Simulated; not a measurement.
# Calculated records

### Quasiparticle gap of WSe2 (2H monolayer)

The cell holds 3 atoms: 1 W and 2 Se. Cell: a = 3.285 Å, b = 3.285 Å, c = 29.900 Å, α = 90.0°, β = 90.0°, γ = 120.0°. Vacuum lies along c.

```xyz
3
Lattice="3.2850 0.0000 0.0000 -1.6425 2.8449 0.0000 0.0000 0.0000 29.9000" Properties=species:S:1:pos:R:3
W     0.0000    1.8966   14.9500
Se    1.6425    0.9483   16.6348
Se    1.6425    0.9483   13.2652
```

| Item | Value |
| --- | --- |
| method | G0W0 on HSE06, plane waves, PAW (and 1 further level or step) |
| program | unnamed code |
| settings of one run | cutoff 420 eV, 9×9×1 k-mesh, default PAW, empty bands 251, screening cutoff 54 eV, screening contour deformation, QP bands (v2, c2) |
| cost | 2 runs, 1.8 min in all on 1 × NVIDIA H100 80GB HBM3 (shared by 6 runs) with 3 threads of AMD EPYC 7R13 (Zen 3), shared host (the runs of this entry) |
| notes | In doubt: masses and optical values from hybrid runs of this build are listed as unsure (in some of the runs), which bears on the screening that GW takes from such a start. Values taken over the cell’s volume include its vacuum. The structure was relaxed with PBE-D3(BJ). Limits: coarse mesh for a sheet; no spin-orbit coupling. The differences hold parts that these runs do not separate: finite bands, cutoffs and mesh, points of the zone that were not corrected, the start of G0W0, spin-orbit coupling missing from it, static nuclei, no electron-hole attraction, a cell that is not a measured one, and what each experiment reads as the gap. How much each gives is not known from the steps shown. |
| HSE06 gap over mesh and listed points | 2.153 eV, direct, at k = (0.333, 0.333, 0.000) |
| G0W0@HSE06 gap over 10 of 12 irreducible mesh points | 2.652 eV, direct, at k = (0.333, 0.333, 0.000) |
| GW settings | 9×9×1 mesh, 251 empty bands, screening to 54 eV |
| known limits | finite bands, screening cutoff and k mesh; no spin-orbit coupling in G0W0 |

Over 10 of 12 irreducible mesh points the G0W0 gap is 2.652 eV, direct, at k = (0.333, 0.333, 0.000). The HSE06 gap of this run on the mesh is 2.145 eV. The two states that bound the G0W0 gap lie that far apart at the start, so the correction of the gap is 2.652 − 2.145 = +0.507 eV. The valence state moves by −5.313 − (−5.438) = +0.125 eV and the conduction state by −2.660 − (−3.293) = +0.633 eV, on the run's own scale; how far single levels stand from their limit in bands is not shown.

[Paths, hosts, dates, memory and timing lines, banners, echoed tables and standing remarks are left out of the program output.]

[Logs are printed without paths, hosts, clocks, repeated set-up lines and the standing remarks that a program may print on its own settings, such as how far it seeks lower states.]

[Runs of the session that timed out or met a known fault of the program may be left out.]

[Cells called generated may have been cut or substituted from an entry of the Crystallography Open Database or the Materials Project.]

[Hosts, paths, dates, database ids (printed as entryN), source tags and the programs' standing remarks are cut or masked in the printed files.]
